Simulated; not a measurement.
# RhSe2 (1T sheet): how robust is the cRPA U?, part 2 of 2

What does U in RhSe2 (1T sheet) depend on besides the window?

Constrained RPA on LDA, plane waves, PAW.

So far. Step 3 (Changed: 3×3×1 mesh): On the Rh t2g shell, screening brings the on-site interaction from 16.0 eV down to U = 3.84 eV. Step 5 (Changed: accuracy low): On the Rh t2g shell, screening brings the on-site interaction from 15.9 eV down to U = 3.59 eV.

**6. Changed: sums without a band count**

input.yaml reads:

```yaml
crystal:
  lattice:
    - [0.0, 2.48248756, 2.48248756]
    - [2.48248756, -2.48248756, 0.0]
    - [17.28985399, 17.28985399, -17.28985399]
  atoms:
    - { symbol: Rh, position: [0.0, 0.0, 0.3184544851] }
    - { symbol: Se, position: [0.3333333333, 0.6666666667, 0.3641237189] }
    - { symbol: Se, position: [0.6666666667, 0.3333333333, 0.2727852513] }
  periodic: [true, true, false]
kpoints:
  mp_grid: { grid: [12, 12, 1] }
hamiltonian:
  xc: lda
scf:
  occupations: { method: gaussian, width: 0.08 }
  n_extra_bands: 19
  max_iter: 150
  lower_state_search: "off"
output:
  crpa:
    kmesh: [6, 6, 1]
    target_bands: [v9, v1]
    projections:
      - { species: Rh, l: d, shell: 4, orbitals: [dxz, dyz, dxy] }
      - { species: Se, l: p, shell: 4 }
    accuracy: sum_over_states
```

Launch:

```bash
> dft run input.yaml --threads 4 --pin off --max-ram 14745MiB --backend cpu --events-out ev --progress --plain --runs-dir out
```

Numbers of over 12 decimals in the logs are rounded to 6 here.

The log of the run:

```text
Error: 2 input errors — fix all and re-run
  1. invalid value for `output.crpa.n_empty_bands`: is left out, and the sums over bands alone (accuracy: sum_over_states under output.crpa) have no default for it, since their result follows it; type one, or take accuracy: low, medium or high under output.crpa
  2. invalid value for `output.crpa.ecut_chi`: is left out, and the sums over bands alone (accuracy: sum_over_states under output.crpa) have no default for it, since their result follows it; type one, or take accuracy: low, medium or high under output.crpa
```

Run time: 0.12 s. Hardware: 4 threads of Arm Neoverse V1, shared host; peak memory 0.088 GiB.

The program refused the input before any cycle.

The program's message: “Error: 2 input errors — fix all and re-run”

The fault put into this input: sums without a band count.

**7. Changed: strain +3%**

The cell differs from the one that the last finished run ended in (a 3.511 → 3.616 Å, b 3.511 → 3.616 Å).

input.yaml, as its differences from that of step 6:

```diff
@@ -2,4 +2,4 @@
   lattice:
-    - [0.0, 2.48248756, 2.48248756]
-    - [2.48248756, -2.48248756, 0.0]
+    - [0.0, 2.5569621868, 2.5569621868]
+    - [2.5569621868, -2.5569621868, 0.0]
     - [17.28985399, 17.28985399, -17.28985399]
@@ -26,2 +26,8 @@
       - { species: Se, l: p, shell: 4 }
-    accuracy: sum_over_states
+  local_orbitals:
+    kmesh: [12, 12, 1]
+    orbitals:
+      - { species: Rh, l: d, shell: 4, orbitals: [dxz, dyz, dxy] }
+      - { species: Se, l: p, shell: 4 }
+    window: { bands: [v9, v1] }
+    seedname: lo
```

The log of the run:

```text
[...]
Crystal: 3 atoms, lattice volume = 339.126 Å³
Basis set: ecut = 420 eV, 6569 PW (Γ)
Bands: 44, of which v1, the nominal top of the filled ones, is band 25 counted from 1 (24 counted from 0)
Symmetry: 12 space group operations
[...]
k-points: 19 of 144
[...]
screened: U = 2.9709 eV, U' = 2.1179 eV, J = 0.2619 eV
      screened, to within: U = 5.8e-3 eV, U' = 5.8e-3 eV, J = 7.5e-4 eV
      bare: V = 10.3705 eV, V' = 8.5562 eV, J = 0.4463 eV
    Site 2, 4P, 3 of 3 p orbitals (Wannier functions 7, 8, 9; wannier90's mr 1, 2, 3):
      screened: U = 2.9709 eV, U' = 2.1179 eV, J = 0.2619 eV
      screened, to within: U = 5.8e-3 eV, U' = 5.8e-3 eV, J = 7.5e-4 eV
      bare: V = 10.3705 eV, V' = 8.5562 eV, J = 0.4463 eV
[...]
[key lines of the parts left out:]
SCF converged after 9 iterations
Free energy (F): -17045.737543 eV
Fermi energy:    -5.712530 eV
```

Elapsed: 12 min, on 4 threads; peak memory 2.1 GiB.

Numbers from this step:

| Quantity | Value |
| --- | --- |
| U | 3.511 eV |
| U prime (inter-orbital) | 2.589 eV |
| J | 0.4497 eV |
| bare V | 15.91 eV |
| bare J | 0.6335 eV |
| stated bound on U | 0.01018 eV |
| U over bare V | 0.2207 |
| electrons in the window | 17.00 |
| head of the constrained inverse dielectric matrix | 0.5398 |
| least eigenvalue of the projection's overlap | 0.2752 |
| target functions | 9 |
| bands in the sums | 50 |
| r.m.s. miss of the model bands | 0.002346 eV |
| width of the target bands | 5.787 eV |
| weight of the projected orbitals in the window | 0.9587 |

On the Rh t2g shell, screening brings the on-site interaction from 15.9 eV down to U = 3.51 eV.

**8. Changed: potentials**

input.yaml, as its differences from that of step 7:

```diff
@@ -2,4 +2,4 @@
   lattice:
-    - [0.0, 2.5569621868, 2.5569621868]
-    - [2.5569621868, -2.5569621868, 0.0]
+    - [0.0, 2.48248756, 2.48248756]
+    - [2.48248756, -2.48248756, 0.0]
     - [17.28985399, 17.28985399, -17.28985399]
@@ -14,2 +14,3 @@
   xc: lda
+  pseudopotentials: { kind: paw, source: dft }
 scf:
@@ -26,8 +27 @@
       - { species: Se, l: p, shell: 4 }
-  local_orbitals:
-    kmesh: [12, 12, 1]
-    orbitals:
-      - { species: Rh, l: d, shell: 4, orbitals: [dxz, dyz, dxy] }
-      - { species: Se, l: p, shell: 4 }
-    window: { bands: [v9, v1] }
-    seedname: lo
```

The log of the run:

```text
[...]
Crystal: 3 atoms, lattice volume = 319.659 Å³
Basis set: ecut = 580 eV, 10005 PW (Γ)
Bands: 44, of which v1, the nominal top of the filled ones, is band 25 counted from 1 (24 counted from 0)
Symmetry: 12 space group operations
[...]
k-points: 19 of 144
[...]
screened: U = 3.0413 eV, U' = 2.1831 eV, J = 0.2696 eV
      screened, to within: U = 6.0e-3 eV, U' = 6.0e-3 eV, J = 6.8e-4 eV
      bare: V = 10.4603 eV, V' = 8.6612 eV, J = 0.4596 eV
    Site 2, 4P, 3 of 3 p orbitals (Wannier functions 7, 8, 9; wannier90's mr 1, 2, 3):
      screened: U = 3.0413 eV, U' = 2.1831 eV, J = 0.2696 eV
      screened, to within: U = 6.0e-3 eV, U' = 6.0e-3 eV, J = 6.8e-4 eV
      bare: V = 10.4603 eV, V' = 8.6612 eV, J = 0.4596 eV
[...]
[key lines of the parts left out:]
SCF converged after 9 iterations
Free energy (F): -17046.946655 eV
Fermi energy:    -5.648975 eV
```

Elapsed: 14 min, on 4 threads; peak memory 3 GiB; 56 min of CPU time.

Numbers from this step:

```yaml
u: 3.590 eV
u_prime_inter_orbital: 2.668 eV
j: 0.4492 eV
bare_v: 15.90 eV
bare_j: 0.6323 eV
stated_bound_on_u: 0.01278 eV
u_over_bare_v: 0.2258
electrons_in_the_window: 17.00
head_of_the_constrained_inverse_dielectric_matrix: 0.5420
least_eigenvalue_of_the_projection_s_overlap: 0.2603
target_functions: 9
bands_in_the_sums: 50
width_of_the_target_bands: 6.373 eV
weight_of_the_projected_orbitals_in_the_window: 0.9582
```

On the Rh t2g shell, screening brings the on-site interaction from 15.9 eV down to U = 3.59 eV.

**9. Side by side**

Times are wall times on 4 threads of Arm Neoverse V1, shared host, good to a factor of about two.

```csv
run,bare V (eV),U (eV),J (eV),bound on U (eV),width (eV),time
target window,15.90,3.593,0.450,0.0099,6.38,11 min
3×3×1 mesh,15.98,3.837,0.452,0.0124,6.38,85 s
accuracy low,15.90,3.591,0.450,0.0582,6.38,8.8 min
strain +3%,15.91,3.511,0.450,0.0102,5.79,12 min
potentials,15.90,3.590,0.449,0.0128,6.37,14 min
```

**10. Summary of results**

```json
{"target window": "U 3.59 eV, J 0.45 eV", "3×3×1 mesh": "U 3.84 eV, J 0.45 eV", "accuracy low": "U 3.59 eV, J 0.45 eV", "strain +3%": "U 3.51 eV, J 0.45 eV", "potentials": "U 3.59 eV, J 0.45 eV"}
```

What this shows: 3×3×1 mesh moves U by +0.24 eV at 0.13 times the time. Accuracy low moves U by −0.002 eV (within the solver's bounds, for the mean over orbitals). Strain +3% moves U by −0.08 eV. Potentials moves U by −0.003 eV (within the solver's bounds, for the mean over orbitals). The printed bound covers the solver alone, not the mesh, and no denser mesh than the base was run. The parent state is non-magnetic and the interaction static (zero frequency); U depends on the window and the orbitals, so it belongs to this model alone. A window that holds the anion p bands defines a model with explicit ligands; its U belongs to that model and is not the U of DFT+U.

[Paths, hosts, dates, memory and timing lines, banners, echoed tables and standing remarks are left out of the program output.]

[Logs are printed without paths, hosts, clocks, repeated set-up lines and the standing remarks that a program may print on its own settings, such as how far it seeks lower states.]

[Runs of the session that timed out or met a known fault of the program may be left out.]

[Hosts, paths, dates, database ids (printed as entryN), source tags and the programs' standing remarks are cut or masked in the printed files.]
